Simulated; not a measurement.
# How many bands does the GW gap of H6PbCNCl3 (CH3NH3PbCl3) need?

Wanted: a G0W0 gap for H6PbCNCl3 (CH3NH3PbCl3) that is converged in bands and cutoff, or an estimate of the limit.

Program: an electronic-structure code. Level of theory: G0W0 on PBEsol, plane waves, PAW. Results are calculated unless marked as measured.

The structure was built from a prototype and need not be the compound's stable phase.

## Step 1: Set-up

The cell holds 12 atoms: 1 C, 1 N, 6 H, 1 Pb and 3 Cl. Its edges and angles: a = 5.582 Å, b = 5.711 Å, c = 5.524 Å, α = 90.2°, β = 89.8°, γ = 89.3°.

As a file:

```cif
data_structure
_symmetry_space_group_name_H-M 'P 1'
_symmetry_Int_Tables_number 1
_cell_length_a 5.5821
_cell_length_b 5.7107
_cell_length_c 5.5238
_cell_angle_alpha 90.226
_cell_angle_beta 89.809
_cell_angle_gamma 89.296
_cell_volume 176.07
loop_
_atom_site_label
_atom_site_type_symbol
_atom_site_fract_x
_atom_site_fract_y
_atom_site_fract_z
_atom_site_occupancy
C1 C 0.89975 0.95176 0.99907 1
N2 N 0.13809 0.06035 0.00102 1
H3 H 0.92346 0.76079 0.99465 1
H4 H 0.23720 0.01387 0.84682 1
H5 H 0.80245 0.00981 0.83720 1
H6 H 0.13043 0.24220 0.00440 1
H7 H 0.80197 0.00414 0.16377 1
H8 H 0.23638 0.01003 0.15329 1
Pb9 Pb 0.48373 0.49288 0.49977 1
Cl10 Cl 0.41798 0.54405 0.99965 1
Cl11 Cl 0.43766 0.98739 0.50089 1
Cl12 Cl 0.98038 0.42189 0.49915 1
```

The structure was relaxed with PBEsol-D3(BJ). The runs that relaxed it are not among those shown. Spin-orbit coupling is left out unless a step names it. The default PAW set here is soft_2. Its files were made with PBE.

## Step 2: 185 empty bands, screening to 60 eV

Now the one-shot GW correction: screening in the RPA, then the self-energy of the levels asked for.

The input, input.yaml:

```yaml
crystal:
  lattice:
    - [5.582027928, 0.0346817543, 0.0092765605]
    - [0.0346817543, 5.7106052944, -0.0110804417]
    - [0.0092765605, -0.0110804417, 5.5237935284]
  atoms:
    - { symbol: C, position: [0.8997534352, 0.9517575239, 0.999074878] }
    - { symbol: "N", position: [0.1380891441, 0.0603510891, 0.0010184688] }
    - { symbol: H, position: [0.9234559181, 0.7607875493, 0.9946526685] }
    - { symbol: H, position: [0.2371956657, 1.0138683877, 0.8468235856] }
    - { symbol: H, position: [0.8024549966, 0.0098064577, 0.8372042006] }
    - { symbol: H, position: [0.1304264579, 0.2421955577, 0.0044040272] }
    - { symbol: H, position: [0.801970655, 0.0041400868, 0.1637722649] }
    - { symbol: H, position: [0.2363759357, 1.0100344805, 0.1532891702] }
    - { symbol: Pb, position: [0.48373027, 0.4928763417, 0.4997650585] }
    - { symbol: Cl, position: [0.4179772021, 0.5440530184, -0.0003547467] }
    - { symbol: Cl, position: [0.437663249, -0.0126054413, 0.5008884755] }
    - { symbol: Cl, position: [-0.0196179633, 0.4218929459, 0.4991461978] }
kpoints:
  mp_grid: { grid: [4, 4, 4] }
hamiltonian:
  xc: pbesol
scf:
  occupations: { method: fixed }
gw:
  n_empty_bands: 185
  ecut_chi: 60
  qp_bands: [v4, c4]
  qp_kpoints: band_edges
  screening: { model: contour_deformation }
```

Launch:

```bash
dft run input.yaml --threads 3 --pin off --max-ram 92160MiB --backend cuda --events-out ev --progress --plain --runs-dir out --devices 1 --max-vram 13GiB  # rebuilt from the run's record
```

Numbers of over 12 decimals in the logs are rounded to 6 here.

Output:

```text
GPUs: using 1 of 1 available (devices: 1).
Engine: dft, x86_64-unknown-linux-gnu
Pseudopotentials: kind: paw
Pseudopotential: C, paw, valence charge 4, recommended cutoff 420 eV (normal), C.paw
Pseudopotential: N, paw, valence charge 5, recommended cutoff 420 eV (normal), N.paw
Pseudopotential: H, paw, valence charge 1, recommended cutoff 420 eV (normal), H.paw
Pseudopotential: Pb, paw, valence charge 14, recommended cutoff 420 eV (normal), Pb.paw
Pseudopotential: Cl, paw, valence charge 7, recommended cutoff 420 eV (normal), Cl.paw
Functional definition: PBEsol
  exchange = pbesol_x
  correlation = pbesol_c
device memory: the entry about to start is reckoned to put 2.3 GiB on a device that reports 42.9 GiB free (of which the cap on the GPU budget leaves the run 13.0 GiB)
GPU FFT provider: cuFFT
GPU libraries: cuBLAS 13.8.2, cuFFT 12.4.0, cuSOLVER 12.3.4
Crystal: 12 atoms, lattice volume = 176.073 Å³
Basis set: ecut = 420 eV, 3445 PW (Γ)
Bands: 37, of which v1, the nominal top of the filled ones, is band 25 counted from 1 (24 counted from 0)
Symmetry: 1 space group operations
Space group: P1 (ITA 1), of the structure as read, at distance tolerance 5.6e-5 Å
k-points: 36 of 64 (time reversal used)
Non-local potential: C, projectors of the file, l = 0: 2, l = 1: 2, l = 2: 1
Non-local potential: N, projectors of the file, l = 0: 2, l = 1: 2, l = 2: 1
Non-local potential: H, projectors of the file, l = 0: 2, l = 1: 1
Non-local potential: Pb, projectors of the file, l = 0: 2, l = 1: 2, l = 2: 2, l = 3: 2
Non-local potential: Cl, projectors of the file, l = 0: 2, l = 1: 2, l = 2: 2
PAW form: soft (Blöchl's): semilocal exchange-correlation on the pseudo side does not see the compensation charge
PAW frozen core: C, regenerated for the run's functional, and the local potential with it (the file was generated under x = pbe(κ = 0.804, μ = 0.219515), c = pbe(β = 0.066725))
PAW frozen core: N, regenerated for the run's functional, and the local potential with it (the file was generated under x = pbe(κ = 0.804, μ = 0.219515), c = pbe(β = 0.066725))
PAW frozen core: Pb, regenerated for the run's functional, and the local potential with it (the file was generated under x = pbe(κ = 0.804, μ = 0.219515), c = pbe(β = 0.066725))
PAW frozen core: Cl, regenerated for the run's functional, and the local potential with it (the file was generated under x = pbe(κ = 0.804, μ = 0.219515), c = pbe(β = 0.066725))
PAW one-centre angular grid: C, 110 points (default); XC on 64 Gauss nodes
PAW one-centre angular grid: N, 110 points (default); XC on 64 Gauss nodes
PAW one-centre angular grid: H, 110 points (default); XC on 64 Gauss nodes
PAW one-centre angular grid: Pb, 590 points (default); XC on 64 Gauss nodes
PAW one-centre angular grid: Cl, 110 points (default); XC on 64 Gauss nodes
Initial density: superposition of atomic densities (neutral atoms: chi_scale 0, normalization atom), corrected by the library's trained network
Initial wavefunctions: pseudopotential atomic-orbital guess
GPU buffer pool allocated for 64000 grid points (all kernels)
GPU transforms: local potential and band sums: pruned to the plane-wave sphere, on 40×40×40
Functional: x = pbesol(κ = 0.804, μ = 0.123457), c = pbesol(β = 0.046)
SCF iter   1: F=—  HF=-15663.794337 eV  |F-HF|=—  |Δ(HF+E_count)|=         —  Δρ=4.29e-3  dr2=3.21e-2  ethr=1.77e-3  ⟨swp⟩=4.9  Hψ=5084  notcnv=0  defer=356
preconditioner: auto → Resta (q_TF=auto, 2.212 Å⁻¹)  ε∞=2.7  [insulator: Δε(μ)=2.402 eV  Ē_g=15.288 eV  n_scr=28 (ndim 8)  ℏωp=19.8 eV  f_vac=0.090  ε∞_Penn≈2.7]
SCF iter   2: F=—  HF=-15663.787482 eV  |F-HF|=—  |Δ(HF+E_count)|=   6.86e-3  Δρ=1.84e-3  dr2=4.68e-3  ethr=6.41e-5  ⟨swp⟩=2.5  Hψ=2451  notcnv=0  defer=360
SCF iter   3: F=—  HF=-15663.787354 eV  |F-HF|=—  |Δ(HF+E_count)|=   1.28e-4  Δρ=5.39e-4  dr2=5.39e-4  ethr=9.36e-6  ⟨swp⟩=2.0  Hψ=1702  notcnv=0  defer=360
SCF iter   4: F=—  HF=-15663.787494 eV  |F-HF|=—  |Δ(HF+E_count)|=   1.40e-4  Δρ=1.72e-4  dr2=5.29e-5  ethr=1.08e-6  ⟨swp⟩=2.0  Hψ=1938  notcnv=0  defer=360
SCF iter   5: F=—  HF=-15663.787533 eV  |F-HF|=—  |Δ(HF+E_count)|=   3.97e-5  Δρ=5.75e-5  dr2=5.51e-6  ethr=1.06e-7  ⟨swp⟩=2.0  Hψ=1956  notcnv=0  defer=298
SCF iter   6: F=—  HF=-15663.787545 eV  |F-HF|=—  |Δ(HF+E_count)|=   1.13e-5  Δρ=1.09e-5  dr2=3.25e-7  ethr=1.10e-8  ⟨swp⟩=2.0  Hψ=1679  notcnv=0  defer=329
SCF iter   7: F=-15663.787546 eV  HF=-15663.787545 eV  |F-HF|=3.94e-8  |Δ(HF+E_count)|=   7.86e-7  Δρ=2.96e-6  dr2=2.64e-8  ethr=2.00e-10  ⟨swp⟩=13.0  Hψ=8048  notcnv=0
SCF 1 converged in 7 iterations: F = -15663.787546 eV  dr2 = 2.64e-8
  greatest PAW one-centre occupation: 0.982 electrons in one spin orbital (limit 2), on the Pb atom at site 8 (counted from 0), in its partial waves of l = 2
device memory: the entry about to start is reckoned to put 3.1 GiB (of the 3.2 GiB reckoned in all, the device holds 0.1 GiB already) on a device that reports 41.8 GiB free (of which the cap on the GPU budget leaves the run 12.9 GiB)
NSCF: frozen V_eff on 36 k-points
the band table was solved once the SCF had ended and its energy, with any forces and stress, was formed, with the checks that follow a solve (5699 applications of the Hamiltonian). They found nothing against the state; the energy, forces and stress were not computed again (output.eigenvalues in the input reference)
device memory: the entry about to start is reckoned to put 4.9 GiB on a device that reports 42.1 GiB free (of which the cap on the GPU budget leaves the run 13.0 GiB)
NSCF: frozen V_eff on 36 k-points
G₀W₀ screening: q 1/36
[... further progress lines ...]
SCF converged after 7 iterations
Free energy (F): -15663.787546 eV
Harris-Foulkes:  -15663.787545 eV  (|F-HF|=3.94e-8)
Internal energy: -15663.787546 eV  (E = F + TS)
E sigma→0 (E₀):  -15663.787546 eV
Fermi energy:    2.677895 eV
--- Per-component energies (eV) ---
  E_band       = -303.125596
  E_kinetic    = 1073.823954
  E_local      = -2970.367685  (includes V_loc(G=0)·N_el)
  E_nonlocal   = 522.167716
  E_hartree    = 1061.482188
  E_xc         = -696.137424
  E_vxc        = -699.288020  (∫ρ·V_xc dr)
  E_paw        = -12399.599486  (= ΣΔE_a)
  E_vpaw       = -352.419237  (= ΣTr[D̂ρ^β])
  E_aug_tail   = -0.007139  (compensation charges beyond the density's cutoff)
  E_ewald      = -2255.496282
  E_core_change = 0.346612  (= ΣΔE_core)
  E_smearing   = -0.000000  (= −TS)
  E_closure    = 0.000000  (closes the sum)
  Σ components = -15663.787546   (vs F -15663.787546, Δ=0.00e0)
--- Band table (eV; the first three rows and the last of 36) ---
  k-point 0: bands = [... 21 lower, 0.5051, 0.5942, 0.8405, 0.9284, 6.8967, 7.8440, 8.1513, 8.3885, ... 8 higher]
  k-point 1: bands = [... 21 lower, 0.4666, 0.6093, 0.8639, 0.9862, 7.1088, 7.5112, 7.7696, 8.4704, ... 8 higher]
  k-point 2: bands = [... 21 lower, 0.5914, 0.7566, 0.8690, 1.4305, 6.1358, 7.6362, 8.2937, 8.3752, ... 8 higher]
  k-point 35: bands = [... 21 lower, 0.6285, 1.0367, 1.0616, 2.6779, 5.1195, 5.1541, 5.4233, 8.4100, ... 8 higher]
--- G₀W₀: contour deformation, 6 samples at zero and on the imaginary axis and 2 off it, 64 q-points, 185 empty bands' worth ---
  eigenvalues of the whole cell's RPA ε∞ on this k-mesh (on a slab, of 1 + 4πα/V) = 3.8850, 4.0149, 4.1663; static W/v taken at q = 0 is 0.248556
  gw.qp_kpoints: band_edges: 19 of 36 stored k-points solved, in 1 pass; an edge of the gap read off the rows below is read off those points alone
    valence top: of the k-points left out ik 27 came nearest to being solved in a further pass, in band 25 (counted from 1, as in the quasiparticle table): it holds the edge there only if its correction is more favourable than any solved in that band by at least 0.832 eV; those differ by 0.635 eV
    conduction bottom: of the k-points left out ik 7 came nearest to being solved in a further pass, in band 26 (counted from 1, as in the quasiparticle table): it holds the edge there only if its correction is more favourable than any solved in that band by at least 0.488 eV; those differ by 0.273 eV
    ik  band        ε_KS         Σx   Σc(E_QP)       V_xc       Z   E_QP_lin       E_QP  E_QP is
     0    22      0.5051   -20.5352     3.4478   -16.1282  0.7485    -0.4766    -0.4542  root
     0    23      0.5942   -20.4736     3.4157   -16.1022  0.7476    -0.3840    -0.3615  root
     0    24      0.8405   -20.4144     3.4776   -15.9626  0.7436    -0.1581    -0.1337  root
     0    25      0.9284   -20.4617     3.4650   -16.0278  0.7438    -0.0647    -0.0406  root
     0    26      6.8967    -4.6751    -3.4327    -8.8468  0.8279     7.6438     7.6357  root
     0    27      7.8440    -6.5683    -3.6037   -11.0153  0.7920     8.7043     8.6872  root
     0    28      8.1513    -7.3439    -3.7595   -12.0559  0.7819     9.1295     9.1037  root
     0    29      8.3885    -6.2838    -3.6420   -10.8214  0.7935     9.3048     9.2841  root
     2    22      0.5914   -20.7555     3.4322   -16.3565  0.7539    -0.3970    -0.3755  root
     2    23      0.7566   -20.2872     3.4470   -15.8470  0.7470    -0.2613    -0.2365  root
     2    24      0.8690   -20.4088     3.4694   -15.9650  0.7438    -0.1299    -0.1054  root
     2    25      1.4305   -20.6404     2.3500   -17.7090  0.7683     0.8430     0.8491  root
     2    26      6.1358    -9.4702    -3.2598   -13.7420  0.7961     7.1669     7.1477  root
     2    27      7.6362    -8.1872    -3.6779   -12.8274  0.7782     8.6232     8.5986  root
     2    28      8.2937    -8.7375    -3.8519   -13.5983  0.7655     9.3374     9.3026  root
     2    29      8.3752    -4.8884    -3.5747    -9.3538  0.8185     9.2797     9.2658  root
     8    22      0.5017   -20.5347     3.3615   -16.2248  0.7523    -0.4679    -0.4467  root
     8    23      0.5689   -20.0374     3.3798   -15.6918  0.7457    -0.4211    -0.3969  root
     8    24      0.8527   -20.4511     3.4323   -16.0517  0.7465    -0.1377    -0.1144  root
     8    25      1.5381   -20.3235     2.2952   -17.4325  0.7704     0.9360     0.9423  root
     8    26      5.5166    -9.0057    -3.1652   -13.1161  0.8011     6.4769     6.4618  root
     8    27      6.9252    -9.0702    -3.4548   -13.5161  0.7870     7.9389     7.9162  root
     8    28      7.9148    -6.9644    -3.6625   -11.5845  0.7937     8.8941     8.8723  root
     8    29      8.4785    -6.3986    -3.7826   -11.2121  0.7982     9.5333     9.5094  root
[...]
35    22      0.6285   -20.6870     3.4119   -16.3139  0.7521    -0.3541    -0.3328  root
    35    23      1.0367   -20.7073     3.4283   -16.3268  0.7477     0.0626     0.0845  root
    35    24      1.0616   -20.7181     3.4290   -16.3298  0.7480     0.0801     0.1023  root
    35    25      2.6779   -19.6837     1.4090   -17.9410  0.7857     2.3428     2.3443  root
    35    26      5.1195    -8.4232    -3.1271   -12.4396  0.8067     6.0213     6.0089  root
    35    27      5.1541    -8.1026    -3.1388   -12.1201  0.8093     6.0447     6.0329  root
    35    28      5.4233    -8.5948    -3.1001   -12.5758  0.8069     6.3162     6.3041  root
    35    29      8.4100    -4.6337    -3.6492    -9.2502  0.8221     9.3926     9.3773  root
```

Elapsed: 54 s, on 1 × NVIDIA H100 80GB HBM3 (shared by 6 runs) with 3 threads of AMD EPYC 7R13 (Zen 3), shared host; peak memory 1.8 GiB; 1.7 min of CPU time.

Reading the cycles: dr2 is the Hartree energy of the density residual (eV), the measure of convergence; HF is the Harris–Foulkes estimate of the energy, which meets the free energy F at convergence.

Numbers from this step:

* bands summed: 210
* RPA ε∞ on this mesh (eigenvalues): 3.885, 4.015, 4.166
* plane waves in the screening matrix: 179
* q-points in the mesh: 64
* G0W0 gap on the mesh: 3.665 eV
* k of the valence top: -0.5, -0.5, -0.5
* k of the conduction bottom: -0.5, -0.5, -0.5
* starting gap on the mesh: 2.442 eV
* Z at the valence top: 0.7857
* Z at the conduction bottom: 0.8067
* least direct G0W0 gap on the computed points: 3.665 eV

The gap on the mesh goes from 2.44 eV to 3.66 eV, a correction of +1.22 eV. Between the two edge states, bare exchange in place of the xc potential would open the gap by 5.76 eV, and correlation takes back 4.54 eV.

## Step 3: 734 empty bands, screening to 150 eV

Another rung: the empty bands reach about as high as the screening cutoff, so the two stay in balance.

input.yaml: that of step 2 with these lines changed.

```diff
@@ -25,4 +25,4 @@
 gw:
-  n_empty_bands: 185
-  ecut_chi: 60
+  n_empty_bands: 734
+  ecut_chi: 150.0
   qp_bands: [v4, c4]
```

Output:

```text
GPUs: using 1 of 1 available (devices: 1).
[...]
GPU FFT provider: cuFFT
GPU libraries: cuBLAS 13.8.2, cuFFT 12.4.0, cuSOLVER 12.3.4
Crystal: 12 atoms, lattice volume = 176.073 Å³
Basis set: ecut = 420 eV, 3445 PW (Γ)
Bands: 37, of which v1, the nominal top of the filled ones, is band 25 counted from 1 (24 counted from 0)
Symmetry: 1 space group operations
[...]
k-points: 36 of 64 (time reversal used)
[...]
GPU buffer pool allocated for 64000 grid points (all kernels)
[...]
SCF iter   1: F=—  HF=-15663.794337 eV  |F-HF|=—  |Δ(HF+E_count)|=         —  Δρ=4.29e-3  dr2=3.21e-2  ethr=1.77e-3  ⟨swp⟩=4.9  Hψ=5084  notcnv=0  defer=356
[...]
SCF iter   7: F=-15663.787546 eV  HF=-15663.787545 eV  |F-HF|=3.94e-8  |Δ(HF+E_count)|=   7.86e-7  Δρ=2.96e-6  dr2=2.64e-8  ethr=2.00e-10  ⟨swp⟩=13.0  Hψ=8048  notcnv=0
SCF 1 converged in 7 iterations: F = -15663.787546 eV  dr2 = 2.64e-8
[...]
NSCF: frozen V_eff on 36 k-points
[...]
G₀W₀ screening: q 1/36
[... further progress lines ...]
SCF converged after 7 iterations
Free energy (F): -15663.787546 eV
[...]
Internal energy: -15663.787546 eV  (E = F + TS)
E sigma→0 (E₀):  -15663.787546 eV
Fermi energy:    2.677895 eV
[...]
--- Band table (eV; the first three rows and the last of 36) ---
  k-point 0: bands = [... 21 lower, 0.5051, 0.5942, 0.8405, 0.9284, 6.8967, 7.8440, 8.1513, 8.3885, ... 8 higher]
  k-point 1: bands = [... 21 lower, 0.4666, 0.6093, 0.8639, 0.9862, 7.1088, 7.5112, 7.7696, 8.4704, ... 8 higher]
  k-point 2: bands = [... 21 lower, 0.5914, 0.7566, 0.8690, 1.4305, 6.1358, 7.6362, 8.2937, 8.3752, ... 8 higher]
  k-point 35: bands = [... 21 lower, 0.6285, 1.0367, 1.0616, 2.6779, 5.1195, 5.1541, 5.4233, 8.4100, ... 8 higher]
[...]
0    22      0.5051   -20.5352     3.0800   -16.1282  0.7418    -0.8687    -0.8220  root
     0    23      0.5942   -20.4736     3.0520   -16.1022  0.7408    -0.7720    -0.7252  root
     0    24      0.8405   -20.4144     3.1185   -15.9626  0.7371    -0.5424    -0.4929  root
     0    25      0.9284   -20.4617     3.1036   -16.0278  0.7372    -0.4515    -0.4019  root
     0    26      6.8967    -4.6751    -3.5878    -8.8468  0.8256     7.4854     7.4805  root
     0    27      7.8440    -6.5683    -3.8703   -11.0153  0.7896     8.4278     8.4207  root
     0    28      8.1513    -7.3439    -4.0570   -12.0559  0.7795     8.8170     8.8061  root
     0    29      8.3885    -6.2838    -3.9046   -10.8214  0.7911     9.0312     9.0215  root
[...]
35    26      5.1195    -8.4232    -3.4451   -12.4396  0.8043     5.6956     5.6909  root
    35    27      5.1541    -8.1026    -3.4432   -12.1201  0.8070     5.7332     5.7285  root
    35    28      5.4233    -8.5948    -3.4218   -12.5758  0.8042     5.9870     5.9824  root
    35    29      8.4100    -4.6337    -3.8315    -9.2502  0.8198     9.2047     9.1950  root
```

The job ended after 2.9 min (1 × NVIDIA H100 80GB HBM3 (shared by 6 runs) with 3 threads; peak memory 5.8 GiB).

Numbers from this step:

```
bands summed                                 : 759
RPA ε∞ on this mesh (eigenvalues)            : 3.856, 3.981, 4.135
plane waves in the screening matrix          : 741
q-points in the mesh                         : 64
G0W0 gap on the mesh                         : 3.854 eV
k of the valence top                         : -0.5, -0.5, -0.5
k of the conduction bottom                   : -0.5, -0.5, -0.5
starting gap on the mesh                     : 2.442 eV
Z at the valence top                         : 0.7781
Z at the conduction bottom                   : 0.8043
least direct G0W0 gap on the computed points : 3.854 eV
```

Against the run with 4×4×4 mesh, 185 empty bands, screening to 60 eV, the gap moves by +0.19 eV.

## Step 4: The runs together

Times are wall times on 1 × NVIDIA H100 80GB HBM3 (shared by 6 runs) with 3 threads of AMD EPYC 7R13 (Zen 3), shared host, good to a factor of about two.

```tsv
mesh	files	frequency	bands summed	cutoff (eV)	start (eV)	G0W0 (eV)	time	host memory (GiB)
4×4×4	default PAW	contour deformation	210	60	2.442	3.665	54 s	1.8
4×4×4	default PAW	contour deformation	759	150	2.442	3.854	2.9 min	5.8
```

The parts of the quasiparticle energy at the two band edges (eV; QP = start + Σx + Σc − Vxc):

```tsv
run	edge	start	Σx	Σc	Vxc	Z	QP
210 bands	valence top	2.68	-19.68	1.41	-17.94	0.79	2.34
210 bands	conduction bottom	5.12	-8.42	-3.13	-12.44	0.81	6.01
759 bands	valence top	2.68	-19.68	0.90	-17.94	0.78	1.84
759 bands	conduction bottom	5.12	-8.42	-3.45	-12.44	0.80	5.69
```

## Step 5: Results

```yaml
210_bands_60_ev: 3.665 eV
759_bands_150_ev: 3.854 eV
estimated_limit_in_bands_and_cutoff: 3.93 eV
mesh_and_start: 4×4×4, PBEsol
```

In words: A line in one over the bands through the two rungs gives 3.93 eV, +0.07 eV from the top rung; with two points alone it is an unchecked estimate. The rungs stand 0.26 eV (210 bands) and 0.07 eV (759 bands) from it. From 210 to 759 bands the gap moves by +0.19 eV while the time grows 3.2-fold. Σc changes by −0.51 eV at the valence top and −0.32 eV at the conduction bottom, so the levels themselves move more than the gap between them. Where an edge is built on 6p states of lead, bismuth or thallium, scalar-relativistic gaps usually stand too wide, by a few tenths to over one eV. The many-body steps are scalar-relativistic: spin-orbit coupling is not in them.

[Paths, hosts, dates, memory and timing lines, banners, echoed tables and standing remarks are left out of the program output.]

[Logs are printed without paths, hosts, clocks, repeated set-up lines and the standing remarks that a program may print on its own settings, such as how far it seeks lower states.]

[Runs of the session that timed out or met a known fault of the program may be left out.]

[Cells called generated may have been cut or substituted from an entry of the Crystallography Open Database or the Materials Project.]

[Hosts, paths, dates, database ids (printed as entryN), source tags and the programs' standing remarks are cut or masked in the printed files.]
